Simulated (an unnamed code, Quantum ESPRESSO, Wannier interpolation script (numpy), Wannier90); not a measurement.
# free-standing square Os monolayer, spacing 2.603 A in the unnamed code and in Quantum ESPRESSO with Wannier90, part 2 of 2

The same cell of free-standing square Os monolayer, spacing 2.603 A goes through two programs. Which numbers are robust?

unnamed code, and Quantum ESPRESSO with Wannier90; PBE, plane waves, spinors with spin–orbit coupling; Wannier interpolation.

So far, spin Hall conductivity: step 4 (sums over the zone) 1.13.

## 8. Wannier90

Level of this step: PBE plane-wave DFT on spinors with spin-orbit coupling, PseudoDojo norm-conserving fully relativistic potentials; Wannier functions (Wannier90).

The subspace is chosen for smoothness across the zone with the frozen states kept; with no localisation steps the functions are the projections of the trial orbitals on that subspace.

The input, w.win:

```
num_wann = 18
num_bands = 81
exclude_bands = 1-8
dis_win_max = 28.21
dis_froz_max = 1.94
dis_num_iter = 40
dis_conv_tol = 1e-7
dis_mix_ratio = 0.8
num_iter = 0
conv_tol = 1e-6
conv_window = 4
num_print_cycles = 50
guiding_centres = true
spinors = true
spn_formatted = true
write_u_matrices = true
begin projections
f=0.000000,0.000000,0.500000:s;p;d
end projections
begin unit_cell_cart
ang
 2.60300000 0.00000000 0.00000000
 0.00000000 2.60300000 0.00000000
 0.00000000 0.00000000 14.00000000
end unit_cell_cart
begin atoms_frac
Os 0.00000000 0.00000000 0.50000000
end atoms_frac
mp_grid = 5 5 1
begin kpoints
 0.0000000000 0.0000000000 0.0000000000
 0.0000000000 0.2000000000 0.0000000000
 0.0000000000 0.4000000000 0.0000000000
 ... (the rest of the uniform mesh)
end kpoints
```

Run with:

```bash
> OMP_NUM_THREADS=1 mpirun -n 2 wannier90.x w > wannier90.out
```

What it wrote:

```text
[excerpt: banners, tables of k-points and intermediate centres left out]
                                    SYSTEM
                                    ------
                              Lattice Vectors (Ang)
                    a_1     2.603000   0.000000   0.000000
                    a_2     0.000000   2.603000   0.000000
                    a_3     0.000000   0.000000  14.000000
                   Unit Cell Volume:      94.85853  (Ang^3)
                        Reciprocal-Space Vectors (Ang^-1)
                    b_1     2.413825   0.000000   0.000000
[...]
 All done: wannier90 exiting
```

Wannier90's subspace iteration was stopped at its cap, which is common practice; the check of the interpolation is the first test of the model.

Numbers from this step:

| Property | Result |
| --- | --- |
| gauge-invariant spread | 18.27 Å² |
| diagonal spread | 0.01288 Å² |
| off-diagonal spread | 11.00 Å² |
| total spread | 29.28 Å² |

Interpolated by postw90 (geninterp) along a path through the zone, the model misses the run's bands near the Fermi energy by 42 meV r.m.s. (248 meV at most).

## 9. Berry-phase sums

The same sums are made on Wannier90's model.

A script takes Wannier90's subspace and gauge as they are, with no iterations of its own, and reads the exact spin matrices. Pairs of states closer than 0.02 eV are damped in the spin and orbital sums (the key broadening serves the optics alone). Meshes are rounded to multiples of the Wannier mesh, and the results are averaged over the point group, which imposes its zeros and equalities. The key l_leaves_out drops the listed p shells from the orbital operator. The cell holds 14.0 Å along the normal, vacuum included. Logs give S/cm of that cell; tables and results give the sheet's conductance, and components with a current or field along the normal have no meaning. The axis is that of the majority spin, which the programs print as a positive magnetization.

The input, berry.in:

```
seed = w
model = wannier90
reduce_mesh = true
fermi_energy = -1.05840
temperature = 300
threads = 2
electrons = 8
meshes = 65 65 1  135 135 1  200 200 1
outer_window = -8.03 28.21
frozen_window = -8.03 1.94
l_leaves_out = 2  # p shells of the metals
broadening = 0.05
```

Run with:

```bash
> python berry.py berry.in
```

What it wrote:

```text
Wannier interpolation of Berry-phase quantities

 bands 81, functions 18, k-points 25 (5 5 1), neighbours 6
 states in the outer window: 62 to 80; frozen: 10 to 14
 subspace: Omega_I = 18.2736 A^2 [...]; least singular value of the projections 9.50e-02; [...]; share on the trial orbitals 0.9880
 total spread 29.2837 A^2
   n      centre (A)                     spread (A^2)
   1    0.0000    0.0000    7.0000     2.0517
   2    0.0000    0.0000    7.0000     2.0540
   3    0.0000    0.0000    7.0000     2.4448
   4    0.0000    0.0000    7.0000     2.4524
   5    0.0000    0.0000    7.0000     2.5812
   6    0.0000    0.0000    7.0000     2.5835
[...]
sums are averaged over 32 operations of the point group (16 with time reversal)
 Fermi level of the model for 8 electrons at 300 K: -1.0117 eV (+47 meV from the typed one)
 model ready after 2 s

 anomalous Hall conductivity at the Fermi level (S/cm)
   mesh            T = 0: yz          zx          xy    |  T: yz          zx          xy       seconds   points summed
   65   65    1          0.0         0.0         0.0  |         0.0         0.0         0.0       2.3      4225
  135  135    1          0.0         0.0         0.0  |         0.0         0.0         0.0       1.4      2625
  200  200    1          0.0         0.0         0.0  |         0.0         0.0         0.0       2.6      5775
 mesh 65 65 1: spin Hall z:xy x:yz y:zx     285.8       7.6      27.8; orbital    1127.3    -310.9    -682.3; Nernst   0.000   0.000   0.000
 mesh 135 135 1: spin Hall z:xy x:yz y:zx     287.2       7.8      27.9; orbital    1126.7    -310.9    -684.8; Nernst   0.000   0.000   0.000
 mesh 200 200 1: spin Hall z:xy x:yz y:zx     288.4       7.7      27.7; orbital    1126.5    -310.9    -683.8; Nernst   0.000   0.000   0.000
 largest part removed by the averaging on the shifted mesh 65 65 1 (noise of model and mesh): ahc 36, shc 1, ohc 8

 at the Fermi level, T = 300 K: states below 8.000, density of states 1.746 /eV a cell
[...]
plasma energies xx yy zz (eV):    4.043    4.043    0.000
[...]
spin Hall conductivity ((hbar/e) S/cm); rows current, columns field
   x         0.0        0.0        0.0
             0.0        0.0        7.7
             0.0      -27.7        0.0
   y         0.0        0.0       -7.7
             0.0        0.0        0.0
            27.7        0.0        0.0
   z         0.0      288.4        0.0
          -288.4        0.0        0.0
             0.0        0.0        0.0
 orbital (atom-centred) Hall conductivity ((hbar/e) S/cm); rows current, columns field
   x         0.0        0.0        0.0
             0.0        0.0     -310.9
             0.0      683.8        0.0
   y         0.0        0.0      310.9
             0.0        0.0        0.0
          -683.8        0.0        0.0
   z         0.0     1126.5        0.0
         -1126.5        0.0        0.0
             0.0        0.0        0.0
[...]
done after 8 s
```

Elapsed: 8.6 s, on 2 threads; peak memory 0.13 GiB; 15 s of CPU time.

Counting electrons on the dense mesh moves the Fermi energy by +47 meV from the typed one; the mesh and smearing of the self-consistent run and the miss of the model all enter. All sums of the script use the moved value.

The model follows the run's bands within 1.5 eV of the Fermi energy to 42 meV r.m.s. and 248 meV at worst, inside the 50 and 400 meV that were set as limits.

On the meshes from coarse to fine the spin Hall component z:xy at 300 K reads 1.033, 1.038 and 1.042 (hbar/e) e²/h. The last step changes it by under 1 %, so at the Fermi energy the sum has settled for this model.

## 10. The two chains compared

Potentials: norm-conserving in the unnamed code, norm-conserving in Quantum ESPRESSO (the same PseudoDojo files). Cutoffs 810 and 857.2 eV, self-consistent meshes 8×8×1 and 8×8×1, smearing 0.05 and 0.05 eV.

```
                                              quantity  unnamed  Quantum ESPRESSO
                spin Hall conductivity ((hbar/e) e²/h)    1.129             1.042
miss along the path near the Fermi energy, r.m.s. (eV)  0.02652            0.0422
```

The runs together. Spin Hall conductivity against shift of the Fermi energy, zero at the neutral filling; values in (hbar/e) e²/h:

```
shift of the Fermi energy (eV)  unnamed  Quantum ESPRESSO
                         -1.50   0.128             0.104
                         -1.40   0.279              0.26
                         -1.30   0.513             0.501
                         -1.20   0.739             0.746
                         -1.10   0.763             0.777
                         -1.00    0.71             0.719
                         -0.90   0.733             0.729
                         -0.80   0.808             0.798
                         -0.65   0.893             0.845
                         -0.55    1.13              1.06
                         -0.45    1.32              1.24
                         -0.35    1.34              1.26
                         -0.25    1.30              1.38
                         -0.15    1.24              1.31
                         -0.05    1.15              1.10
                          0.00    1.13              1.04
                          0.05    1.05             0.923
                          0.15   0.656              0.52
                          0.25   0.437             0.367
                          0.35   0.385             0.355
                          0.45   0.406             0.394
                          0.55   0.461              0.46
                          0.65   0.553             0.558
                          0.80   0.815             0.832
                          0.90    1.04              1.09
                          1.00    1.10              1.17
                          1.10    1.12              1.22
                          1.20    1.19              1.33
                          1.30   0.981              1.17
                          1.40   0.757              1.07
                          1.50   0.445              1.23
```

## 11. By hand

The log gives 288.4 (ħ/e) × S/cm for a cell 14.00 Å high. A sheet's conductance is that value times the height: 288.4 S/cm × 14.00×10⁻⁸ cm = 4.038×10⁻⁵ S. One quantum is e²/h = 3.874×10⁻⁵ S, so the sheet carries 1.042 (ħ/e) × e²/h, whatever the vacuum. The Fermi energy cuts bands here, so a value near a whole number is no sign of quantisation.

## 12. Results

```
spin Hall conductivity, unnamed          : 1.129 (hbar/e) e²/h
spin Hall conductivity, Quantum ESPRESSO : 1.042 (hbar/e) e²/h
```

In words: The spin Hall conductivities, 1.13 and 1.04, differ by 7.7 % of the larger. Over the scan the two curves (z:xy) lie furthest apart at a shift of 1.50 eV (0.445 against 1.23), which is 55 % of the larger curve's peak. Both models are summed by one script on like meshes, so this tests the states and the Wannier functions, not the sum. The spin operators differ too: projected for the unnamed code, exact for Quantum ESPRESSO. The orbital Hall values in the logs, 3.24 and 4.07, rest on different operators (the key l_leaves_out is set in one alone) and can't be compared. Only the intrinsic part is computed; wherever there are carriers, scattering adds side-jump and skew parts of either sign. The typed moments were lost or fell under 0.15 μB, so the values are those of a state taken as non-magnetic. The atoms were not relaxed.

[Logs and program files are shortened in this print: banners, set-up blocks, solver, clock and traceback lines can be left out without a mark of their own.]

[Logs are printed without paths, hosts, clocks, repeated set-up lines and the standing remarks that a program may print on its own settings, such as how far it seeks lower states.]

[Hosts, paths, dates, database ids (printed as entryN), source tags and the programs' standing remarks are cut or masked in the printed files.]

[Where a cell is said to come from a database of computed structures, the database is the Materials Project.]

[Lattice constants of own cells that a recipe calls measured were typed without a cited source.]

[This study's Quantum ESPRESSO runs used version 7.5.]
